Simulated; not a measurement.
# 1T-SnSe2 antidot lattice, bare edges (41 atoms): cheaper and dearer calculations compared

Aim: see how far forces and energy of 1T-SnSe2 antidot lattice, bare edges (41 atoms) move when the settings change, and what each change costs. A setting counts as converged where the r.m.s. difference of forces stays under 1 % of the r.m.s. force.

Method: Kohn-Sham DFT, PBE, PAW (set soft_2, large core), plane waves.

### 1. The structure

The cell holds 41 atoms: 15 Sn and 26 Se. Its edges and angles: a = 13.198 Å, b = 15.240 Å, c = 15.160 Å, α = 90.0°, β = 90.0°, γ = 90.0°. It derives from SnSe2 (1T-SnSe2). 1T-SnSe2 (a = 3.81 Å), rectangular cell with x along the armchair direction; 2 x 4 cells with a hole of radius 3.5 Å, 12 Å of vacuum; not relaxed, displaced by a Gaussian of 0.02 Å. Vacuum lies along c.

Before any run, some limits are plain. Beside vacuum, support functions can miss their usual error bounds without a warning. The main run has no spin polarisation, so any moments at edges, vacancies or dangling bonds can't form in it. Only the Γ point is sampled in the main run, in a cell whose shortest periodic width is 13 Å.

### 2. Plane-wave single point

The first run fixes the reference, at a cutoff of 420 eV.

The input, input.yaml:

```yaml
crystal:
  lattice:
    - [13.19823, 0.0, 0.0]
    - [0.0, 15.24, 0.0]
    - [0.0, 0.0, 15.16]
  atoms:
    - { symbol: Sn, position: [0.0009, 0.99872, 0.49991] }
    - { symbol: Se, position: [0.08492, 0.12734, 0.60143] }
    - { symbol: Se, position: [0.16666, 0.99992, 0.39633] }
    - { symbol: Sn, position: [0.25038, 0.12587, 0.5] }
    - { symbol: Se, position: [0.33519, 0.99793, 0.60408] }
    - { symbol: Se, position: [0.4188, 0.12332, 0.39634] }
    - { symbol: Sn, position: [0.00121, 0.24728, 0.499] }
    - { symbol: Se, position: [0.08305, 0.37192, 0.60373] }
    - { symbol: Se, position: [0.16888, 0.25224, 0.39748] }
    - { symbol: Sn, position: [0.24891, 0.37802, 0.50038] }
    - { symbol: Se, position: [0.33444, 0.24901, 0.60484] }
    - { symbol: Sn, position: [0.00039, 0.50139, 0.50137] }
    - { symbol: Se, position: [0.08454, 0.62511, 0.60453] }
    - { symbol: Se, position: [0.16799, 0.50116, 0.39532] }
    - { symbol: Sn, position: [0.25148, 0.62564, 0.50178] }
    - { symbol: Sn, position: [0.99693, 0.74743, 0.50159] }
    - { symbol: Se, position: [0.08346, 0.87446, 0.60646] }
    - { symbol: Se, position: [0.16585, 0.75009, 0.39697] }
    - { symbol: Sn, position: [0.24963, 0.87592, 0.50253] }
    - { symbol: Se, position: [0.33438, 0.75101, 0.60437] }
    - { symbol: Se, position: [0.41546, 0.8747, 0.3964] }
    - { symbol: Sn, position: [0.50164, 0.0001, 0.49935] }
    - { symbol: Se, position: [0.58681, 0.12634, 0.60463] }
    - { symbol: Se, position: [0.66489, 0.00046, 0.39594] }
    - { symbol: Sn, position: [0.74926, 0.12385, 0.4988] }
    - { symbol: Se, position: [0.83687, 0.99911, 0.60363] }
    - { symbol: Se, position: [0.91812, 0.12203, 0.39547] }
    - { symbol: Sn, position: [0.49742, 0.25064, 0.49872] }
    - { symbol: Se, position: [0.6645, 0.25031, 0.39551] }
    - { symbol: Sn, position: [0.74959, 0.37211, 0.4988] }
    - { symbol: Se, position: [0.83472, 0.24976, 0.60542] }
    - { symbol: Se, position: [0.91836, 0.37469, 0.39576] }
    - { symbol: Sn, position: [0.74837, 0.62612, 0.499] }
    - { symbol: Se, position: [0.83263, 0.4996, 0.60565] }
    - { symbol: Se, position: [0.91746, 0.62492, 0.39573] }
    - { symbol: Sn, position: [0.50014, 0.75014, 0.50106] }
    - { symbol: Se, position: [0.58396, 0.87409, 0.60438] }
    - { symbol: Se, position: [0.66723, 0.74941, 0.39729] }
    - { symbol: Sn, position: [0.75189, 0.87554, 0.49807] }
    - { symbol: Se, position: [0.83467, 0.75029, 0.60511] }
    - { symbol: Se, position: [0.91667, 0.87486, 0.39734] }
kpoints:
  mp_grid: { grid: [1, 1, 1] }
hamiltonian:
  xc: pbe
  pseudopotentials: { kind: paw, core: large }
scf:
  occupations: { method: gaussian, width: 0.05 }
output:
  forces: true
  populations: true
  dos:
    method: { smearing: { sigma: 0.15 } }
    de: 0.1
    projected: { site_lists: { Se: [Se], Sn: [Sn] } }
  eigenvalues: true
  write_density: true
  write_potential: true
  volumetric_format: npy
```

The run is started by

```console
> dft run input.yaml --threads 8 --pin off --max-ram 15872MiB --backend cpu --events-out ev --progress --plain --runs-dir out
```

Numbers of over 12 decimals in the logs are rounded to 6 here.

What it wrote:

```text
Engine: dft, x86_64-unknown-linux-gnu
Pseudopotentials: kind: paw
Pseudopotential: Sn, paw, valence charge 14, recommended cutoff 420 eV (normal), Sn.paw
Pseudopotential: Se, paw, valence charge 6, recommended cutoff 420 eV (normal), Se.paw#standard-large-core
[... 5 lines on functional and potentials left out ...]
Crystal: 41 atoms, lattice volume = 3049.298 Å³
Basis set: ecut = 420 eV, 59541 PW (Γ), exchange–correlation on 180×216×216 points (8 copies of the dense FFT grid, shifted against one another)
Bands: 224, of which v1, the nominal top of the filled ones, is band 183 counted from 1 (182 counted from 0)
Symmetry: 1 space group operations
Space group: P1 (ITA 1), of the structure as read, at distance tolerance 1.5e-4 Å
k-points: 1
[... 5 lines on functional and potentials left out ...]
Initial density: superposition of atomic densities (neutral atoms: chi_scale 0, normalization atom)
Initial wavefunctions: pseudopotential atomic-orbital guess
Functional: x = pbe(κ = 0.804, μ = 0.219515), c = pbe(β = 0.066725)
SCF iter   1: F=—  HF=-157410.788944 eV  |F-HF|=—  |Δ(HF+E_count)|=         —  Δρ=1.80e-2  dr2=1.64e1  ethr=3.10e-3  ⟨swp⟩=8.0  Hψ=1104  notcnv=0  defer=8
preconditioner: auto → LDOS  [insulator: Δε(μ)=0.115 eV  Ē_g=8.802 eV  σ=0.050 eV  W_gap=0.90  n_scr=364 (ndim 8)  ℏωp=9.9 eV  f_vac=0.578  D(μ)=12.23/eV (n_scr^D=30)  ε∞_Penn≈2.3  β→1.0]
SCF iter   2: F=—  HF=-157410.090914 eV  |F-HF|=—  |Δ(HF+E_count)|=   6.98e-1  Δρ=1.23e-2  dr2=1.24e1  ethr=3.10e-3  ⟨swp⟩=3.0  Hψ=457  notcnv=0  defer=32
SCF iter   3: F=—  HF=-157407.007121 eV  |F-HF|=—  |Δ(HF+E_count)|=    3.08e0  Δρ=4.45e-3  dr2=2.36e0  ethr=3.10e-3  ⟨swp⟩=3.0  Hψ=586  notcnv=0  defer=30
SCF iter   4: F=—  HF=-157406.633501 eV  |F-HF|=—  |Δ(HF+E_count)|=   3.74e-1  Δρ=2.56e-3  dr2=7.23e-1  ethr=6.44e-4  ⟨swp⟩=3.0  Hψ=346  notcnv=0  defer=30
SCF iter   5: F=—  HF=-157406.525919 eV  |F-HF|=—  |Δ(HF+E_count)|=   1.08e-1  Δρ=1.71e-3  dr2=3.25e-1  ethr=1.98e-4  ⟨swp⟩=2.0  Hψ=250  notcnv=0  defer=30
SCF iter   6: F=—  HF=-157406.490698 eV  |F-HF|=—  |Δ(HF+E_count)|=   3.52e-2  Δρ=1.22e-3  dr2=1.83e-1  ethr=8.88e-5  ⟨swp⟩=2.0  Hψ=289  notcnv=0  defer=30
SCF iter   7: F=—  HF=-157406.457353 eV  |F-HF|=—  |Δ(HF+E_count)|=   3.33e-2  Δρ=5.32e-4  dr2=2.30e-2  ethr=5.01e-5  ⟨swp⟩=3.0  Hψ=289  notcnv=0  defer=30
SCF iter   8: F=—  HF=-157406.455197 eV  |F-HF|=—  |Δ(HF+E_count)|=   2.16e-3  Δρ=2.73e-4  dr2=7.30e-3  ethr=6.29e-6  ⟨swp⟩=3.0  Hψ=421  notcnv=0  defer=30
SCF iter   9: F=—  HF=-157406.455015 eV  |F-HF|=—  |Δ(HF+E_count)|=   1.82e-4  Δρ=1.70e-4  dr2=2.81e-3  ethr=1.99e-6  ⟨swp⟩=2.0  Hψ=275  notcnv=0  defer=30
SCF iter  10: F=—  HF=-157406.454824 eV  |F-HF|=—  |Δ(HF+E_count)|=   1.91e-4  Δρ=1.05e-4  dr2=1.27e-3  ethr=7.67e-7  ⟨swp⟩=3.0  Hψ=381  notcnv=0  defer=30
SCF iter  11: F=—  HF=-157406.454569 eV  |F-HF|=—  |Δ(HF+E_count)|=   2.55e-4  Δρ=5.53e-5  dr2=3.15e-4  ethr=3.47e-7  ⟨swp⟩=3.0  Hψ=374  notcnv=0  defer=30
SCF iter  12: F=—  HF=-157406.454571 eV  |F-HF|=—  |Δ(HF+E_count)|=   1.29e-6  Δρ=3.81e-5  dr2=1.56e-4  ethr=8.59e-8  ⟨swp⟩=3.0  Hψ=337  notcnv=0  defer=30
SCF iter  13: F=—  HF=-157406.454545 eV  |F-HF|=—  |Δ(HF+E_count)|=   2.53e-5  Δρ=1.78e-5  dr2=3.27e-5  ethr=4.25e-8  ⟨swp⟩=2.0  Hψ=276  notcnv=0  defer=30
SCF iter  14: F=—  HF=-157406.455337 eV  |F-HF|=—  |Δ(HF+E_count)|=   7.91e-4  Δρ=1.01e-5  dr2=9.81e-6  ethr=8.93e-9  ⟨swp⟩=2.0  Hψ=307  notcnv=0  defer=30
SCF iter  15: F=—  HF=-157406.455337 eV  |F-HF|=—  |Δ(HF+E_count)|=   1.63e-7  Δρ=4.73e-6  dr2=1.82e-6  ethr=2.68e-9  ⟨swp⟩=3.0  Hψ=325  notcnv=0  defer=30
SCF iter  16: F=—  HF=-157406.455337 eV  |F-HF|=—  |Δ(HF+E_count)|=   3.61e-7  Δρ=2.43e-6  dr2=5.75e-7  ethr=4.98e-10  ⟨swp⟩=3.0  Hψ=285  notcnv=0  defer=30
SCF iter  17: F=—  HF=-157406.455337 eV  |F-HF|=—  |Δ(HF+E_count)|=   3.06e-8  Δρ=1.41e-6  dr2=1.97e-7  ethr=1.57e-10  ⟨swp⟩=2.0  Hψ=276  notcnv=0  defer=30
SCF iter  18: F=—  HF=-157406.455337 eV  |F-HF|=—  |Δ(HF+E_count)|=  7.57e-10  Δρ=9.87e-7  dr2=1.00e-7  ethr=2.73e-11  ⟨swp⟩=27.0  Hψ=2564  notcnv=0
SCF iter  19: F=-157406.455337 eV  HF=-157406.455337 eV  |F-HF|=3.66e-8  |Δ(HF+E_count)|=   7.63e-9  Δρ=6.61e-7  dr2=4.63e-8  ethr=2.73e-11  ⟨swp⟩=10.0  Hψ=1481  notcnv=0
SCF 1 converged in 19 iterations: F = -157406.455337 eV  dr2 = 4.63e-8
  greatest PAW one-centre occupation: 0.993 electrons in one spin orbital (limit 2), on the Sn atom at site 0 (counted from 0), in its partial waves of l = 2
WARN: The output density's exchange-correlation potential varies sharply where the density is thin. Do not read a vacuum level from v_tot or v_xc, or from such a field of the output density. On a cell that repeats whose density bears no net charge and no dipole along the vacuum's axis use v_es (v_loc + v_h of the components); [...]
SCF converged after 19 iterations
Free energy (F): -157406.455337 eV
Harris-Foulkes:  -157406.455337 eV  (|F-HF|=3.66e-8)
Internal energy: -157406.433634 eV  (E = F + TS)
E sigma→0 (E₀):  -157406.444486 eV
Entropy (-TS):   -0.021703 eV (-0.529 meV/atom)
Fermi energy:    -0.891584 eV
--- Per-component energies (eV) ---
  E_band       = -4728.904432
  E_kinetic    = 5425.132604
  E_local      = -106086.637060  (includes V_loc(G=0)·N_el)
  E_nonlocal   = 931.546425
  E_hartree    = 52082.401940
  E_xc         = -10668.497495
  E_vxc        = -3539.019617  (∫ρ·V_xc dr)
  E_paw        = -119411.313898  (= ΣΔE_a)
  E_vpaw       = -5624.728966  (= ΣTr[D̂ρ^β])
  E_aug_tail   = 0.000005  (compensation charges beyond the density's cutoff)
  E_ewald      = 20320.933845
  E_smearing   = -0.021703  (= −TS)
  E_closure    = -0.000000  (closes the sum)
  Σ components = -157406.455337   (vs F -157406.455337, Δ=0.00e0)
--- Forces (eV/Å), atoms counted from 1 ---
  atom   1  Sn     0.13138770    -0.00703676     0.15133637
  atom   2  Se    -0.00605848    -0.17259845     0.68459187
  atom   3  Se     0.12455730    -0.00418802    -0.40494891
  atom   4  Sn     0.08503406    -0.23077176    -0.12818714
  atom   5  Se    -0.01735276     0.25107226     0.46669115
  atom   6  Se    -0.05286854     0.24265274    -0.43869094
  atom   7  Sn    -0.24720758     0.13009130    -0.10836971
  atom   8  Se     0.12983956     0.38119047     0.36367843
  atom   9  Se     0.11870582     0.11698128    -0.56924559
  atom  10  Sn    -0.23084140    -0.39133519     0.27768172
  atom  11  Se    -0.18126247    -0.06207527     0.92147120
  atom  12  Sn    -0.06505128    -0.33481642     0.00801163
  atom  13  Se     0.15933637    -0.18576522     0.48657484
  atom  14  Se    -0.28438750     0.07141781    -0.97125582
[...]
atom  40  Se    -0.32424689    -0.27622548     0.27513756
  atom  41  Se     0.08162466    -0.26991561    -0.58208118
  max |Σ_I F_I| component: 2.30e-5 eV/Å
--- Band table (eV) ---
  k-point 0: bands = ["-22.6771", "-22.6692", "-22.6666", "-22.6609", [... 208 levels ...], "3.3992", "3.4173", "3.4510", "3.5108", "3.6150", "3.7087", "3.7147", "3.7626", "3.8582", "3.8943", "3.9076", "3.9348"]
--- Löwdin populations: 41 sites ---
  site symbol       q [e]
     0     Sn     13.2883
     1     Se      6.2823
     2     Se      6.3068
[...]
40     Se      6.2867
  spilling = 0.005525 (of n_electrons = 366.000000)
```

It took 11 s on 8 threads of Intel Xeon Platinum 8559C (Emerald Rapids), shared host; peak memory 2.7 GiB.

The program notes that potentials were chosen by core size and the exchange-correlation potential is rough where the density is thin.

Numbers from this run:

- free energy: -157406.4553 eV
- free energy per atom: -3839.1818 eV/atom
- SCF cycles: 19
- r.m.s. force component: 0.3428 eV/Å
- longest force: 1.246 eV/Å
- Fermi energy: -0.8916 eV
- levels partly filled by over 2 per cent: 2
- potential in mid-vacuum, over the Fermi level: 5.324 eV
- potential 4.5 Å over the upper face: 5.327 eV
- potential 4.5 Å under the lower face: 5.321 eV
- spilling of the projection: 0.005525

The r.m.s. force component of 0.34 eV/Å sets the scale for the differences below.

### 3. R2SCAN+rVV10 (small core, 500 eV)

The model changes to r2SCAN+rVV10: the semilocal functional is swapped along with the treatment of dispersion, so the differences belong to both. Besides, the potentials change from large to small cores and the cutoff goes from 420 to 500 eV.

This step: Kohn-Sham DFT, r2SCAN+rVV10, PAW (set soft_2), plane waves.

input.yaml, the sections that differ from step 2:

```yaml
hamiltonian:
  xc: r2scan
  dispersion: rvv10
output:
  forces: true
  populations: true
  dos:
    method: { smearing: { sigma: 0.15 } }
    de: 0.1
    projected: { site_lists: { Se: [Se], Sn: [Sn] } }
  eigenvalues: true
# crystal, kpoints, scf: as in step 2
```

What it wrote:

```text
[...]
Crystal: 41 atoms, lattice volume = 3049.298 Å³
Basis set: ecut = 500 eV, 77401 PW (Γ), exchange–correlation on 432×500×500 points (64 copies of the dense FFT grid, shifted against one another)
Bands: 376, of which v1, the nominal top of the filled ones, is band 313 counted from 1 (312 counted from 0)
Symmetry: 1 space group operations
[...]
k-points: 1
[... 3 lines on functional and potentials left out ...]
rVV10 density: all electrons in the spheres
[...]
SCF iter   1: F=—  HF=-232956.800561 eV  |F-HF|=—  |Δ(HF+E_count)|=         —  Δρ=3.62e-3  dr2=1.03e0  dr2_τ=8.73e-2  ethr=1.77e-3  ⟨swp⟩=8.0  Hψ=1507  notcnv=0  defer=19
[...]
SCF iter  12: F=—  HF=-232957.054751 eV  |F-HF|=—  |Δ(HF+E_count)|=   1.37e-8  Δρ=1.56e-6  dr2=2.40e-7  dr2_τ=2.16e-9  ethr=9.20e-11  ⟨swp⟩=2.0  Hψ=516  notcnv=0  defer=54
SCF iter  13: F=-232957.054751 eV  HF=-232957.054751 eV  |F-HF|=1.71e-8  |Δ(HF+E_count)|=   2.80e-8  Δρ=7.84e-7  dr2=5.43e-8  dr2_τ=5.89e-10  ethr=1.60e-11  ⟨swp⟩=15.0  Hψ=1785  notcnv=0
SCF 1 converged in 13 iterations: F = -232957.054751 eV  dr2 = 5.43e-8
[...]
SCF converged after 13 iterations
Free energy (F): -232957.054751 eV
[...]
Internal energy: -232957.034976 eV  (E = F + TS)
E sigma→0 (E₀):  -232957.044863 eV
Entropy (-TS):   -0.019774 eV (-0.482 meV/atom)
Fermi energy:    -0.588606 eV
[...]
Σ components = -232957.054751   (vs F -232957.054751, Δ=0.00e0)
--- Forces (eV/Å), atoms counted from 1 ---
  atom   1  Sn     0.12467070    -0.00692798     0.14945613
  atom   2  Se    -0.00854564    -0.20126787     0.35071364
  atom   3  Se     0.11716269    -0.00116621    -0.04901773
  atom   4  Sn     0.09823951    -0.19620326    -0.10056760
[...]
atom  41  Se     0.06932320    -0.25073191    -0.24477188
  max |Σ_I F_I| component: 5.76e-5 eV/Å
--- Band table (eV) ---
[...]
--- Löwdin populations: 41 sites ---
  site symbol       q [e]
     0     Sn     13.2767
     1     Se     16.2893
     2     Se     16.3131
[...]
40     Se     16.2936
  spilling = 0.003101 (of n_electrons = 626.000000)
```

It took 2.2 min on 8 threads; peak memory 9.9 GiB; 17 min of CPU time.

Keys that differ from the reference: hamiltonian.dispersion = "rvv10", hamiltonian.pseudopotentials.core removed, hamiltonian.pseudopotentials.kind removed and hamiltonian.xc = "r2scan".

Forces differ from the reference by 162 meV/Å r.m.s., 47 % of their size. It took 2.2 min and 13 cycles; the reference's time can't be set against it, since the two runs asked for unlike analyses.

### 4. Functional PBEsol

PBEsol restores the gradient expansion of exchange for slowly varying densities and usually gives shorter bonds in solids than PBE.

This step: Kohn-Sham DFT, PBEsol, PAW (set soft_2, large core), plane waves.

input.yaml, the sections that differ from step 3:

```yaml
hamiltonian:
  xc: pbesol
  pseudopotentials: { kind: paw, core: large }
output:
  forces: true
  populations: intrinsic
  dos:
    method: { smearing: { sigma: 0.1 } }
    de: 0.1
    projected: { site_lists: { Se: [Se], Sn: [Sn] } }
  eigenvalues: true
# crystal, kpoints, scf: as in step 3
```

What it wrote:

```text
[...]
Crystal: 41 atoms, lattice volume = 3049.298 Å³
Basis set: ecut = 420 eV, 59541 PW (Γ), exchange–correlation on 180×216×216 points (8 copies of the dense FFT grid, shifted against one another)
Bands: 224, of which v1, the nominal top of the filled ones, is band 183 counted from 1 (182 counted from 0)
Symmetry: 1 space group operations
[...]
k-points: 1
[...]
SCF iter   1: F=—  HF=-155126.775769 eV  |F-HF|=—  |Δ(HF+E_count)|=         —  Δρ=1.73e-2  dr2=1.52e1  ethr=3.10e-3  ⟨swp⟩=8.0  Hψ=1096  notcnv=0  defer=8
[...]
SCF iter  17: F=—  HF=-155122.308505 eV  |F-HF|=—  |Δ(HF+E_count)|=   2.90e-8  Δρ=1.09e-6  dr2=1.14e-7  ethr=2.73e-11  ⟨swp⟩=21.0  Hψ=1409  notcnv=0
SCF iter  18: F=-155122.308505 eV  HF=-155122.308505 eV  |F-HF|=4.35e-8  |Δ(HF+E_count)|=   7.16e-9  Δρ=7.14e-7  dr2=5.35e-8  ethr=2.73e-11  ⟨swp⟩=5.0  Hψ=702  notcnv=0
SCF 1 converged in 18 iterations: F = -155122.308505 eV  dr2 = 5.35e-8
[...]
SCF converged after 18 iterations
Free energy (F): -155122.308505 eV
[...]
Internal energy: -155122.288127 eV  (E = F + TS)
E sigma→0 (E₀):  -155122.298316 eV
Entropy (-TS):   -0.020377 eV (-0.497 meV/atom)
Fermi energy:    -0.976864 eV
[...]
Σ components = -155122.308505   (vs F -155122.308505, Δ=0.00e0)
--- Forces (eV/Å), atoms counted from 1 ---
  atom   1  Sn     0.12041047    -0.00675019     0.14415138
  atom   2  Se    -0.00484328    -0.15042939     0.38176849
  atom   3  Se     0.12037908    -0.00507342    -0.11643641
  atom   4  Sn     0.06852298    -0.23027690    -0.12363153
[...]
atom  41  Se     0.07313291    -0.26831471    -0.28189794
  max |Σ_I F_I| component: 3.48e-5 eV/Å
--- Band table (eV) ---
[...]
--- intrinsic populations: 41 sites ---
  site symbol       q [e]
     0     Sn     13.3520
     1     Se      6.3254
     2     Se      6.3490
[...]
40     Se      6.3289
  spilling = 0.000000 (of n_electrons = 366.000000)
```

Wall time 9.5 s (8 threads); peak memory 2.7 GiB.

Forces differ from the reference by 151 meV/Å r.m.s., 44 % of their size.

### 5. Functional revPBE

This functional strengthens the gradient correction of exchange, which tends to weaken binding against PBE.

This step: Kohn-Sham DFT, revPBE, PAW (set soft_2, large core), plane waves.

input.yaml, as its differences from that of step 4:

```diff
@@ -10,3 +10,3 @@
 hamiltonian:
-  xc: pbesol
+  xc: revpbe
   pseudopotentials: { kind: paw, core: large }
@@ -18,3 +18,3 @@
   dos:
-    method: { smearing: { sigma: 0.1 } }
+    method: { smearing: { sigma: 0.15 } }
     de: 0.1
```

What it wrote:

```text
[...]
Crystal: 41 atoms, lattice volume = 3049.298 Å³
Basis set: ecut = 420 eV, 59541 PW (Γ), exchange–correlation on 180×216×216 points (8 copies of the dense FFT grid, shifted against one another)
Bands: 224, of which v1, the nominal top of the filled ones, is band 183 counted from 1 (182 counted from 0)
Symmetry: 1 space group operations
[...]
k-points: 1
[...]
SCF iter   1: F=—  HF=-157615.156849 eV  |F-HF|=—  |Δ(HF+E_count)|=         —  Δρ=1.84e-2  dr2=1.67e1  ethr=3.10e-3  ⟨swp⟩=8.0  Hψ=1094  notcnv=0  defer=8
[...]
SCF iter  18: F=—  HF=-157611.069832 eV  |F-HF|=—  |Δ(HF+E_count)|=   2.62e-9  Δρ=1.11e-6  dr2=1.29e-7  ethr=8.80e-11  ⟨swp⟩=4.0  Hψ=379  notcnv=0  defer=30
SCF iter  19: F=-157611.069832 eV  HF=-157611.069832 eV  |F-HF|=3.82e-8  |Δ(HF+E_count)|=   1.73e-8  Δρ=7.43e-7  dr2=5.37e-8  ethr=2.73e-11  ⟨swp⟩=20.0  Hψ=1501  notcnv=0
SCF 1 converged in 19 iterations: F = -157611.069832 eV  dr2 = 5.37e-8
[...]
SCF converged after 19 iterations
Free energy (F): -157611.069832 eV
[...]
Internal energy: -157611.049161 eV  (E = F + TS)
E sigma→0 (E₀):  -157611.059497 eV
Entropy (-TS):   -0.020671 eV (-0.504 meV/atom)
Fermi energy:    -0.793407 eV
[...]
Σ components = -157611.069832   (vs F -157611.069832, Δ=0.00e0)
--- Forces (eV/Å), atoms counted from 1 ---
  atom   1  Sn     0.13538005    -0.00733946     0.15436285
  atom   2  Se    -0.00452675    -0.18326830     0.79949571
  atom   3  Se     0.12468996    -0.00323020    -0.51150000
  atom   4  Sn     0.09448502    -0.22641908    -0.12496488
[...]
atom  41  Se     0.08120658    -0.26933629    -0.69655061
  max |Σ_I F_I| component: 7.19e-6 eV/Å
--- Band table (eV) ---
[...]
--- intrinsic populations: 41 sites ---
  site symbol       q [e]
     0     Sn     13.3134
     1     Se      6.3435
     2     Se      6.3664
[...]
40     Se      6.3470
  spilling = 0.000000 (of n_electrons = 366.000000)
```

Elapsed: 9.8 s, on 8 threads; peak memory 2.7 GiB; 69 s of CPU time.

Forces differ from the reference by 58 meV/Å r.m.s., 17 % of their size.

[end of part 1 of 3]

[Logs are printed without paths, hosts, clocks, repeated set-up lines and the standing remarks that a program may print on its own settings, such as how far it seeks lower states.]

[Hosts, paths, dates, database ids (printed as entryN), source tags and the programs' standing remarks are cut or masked in the printed files.]
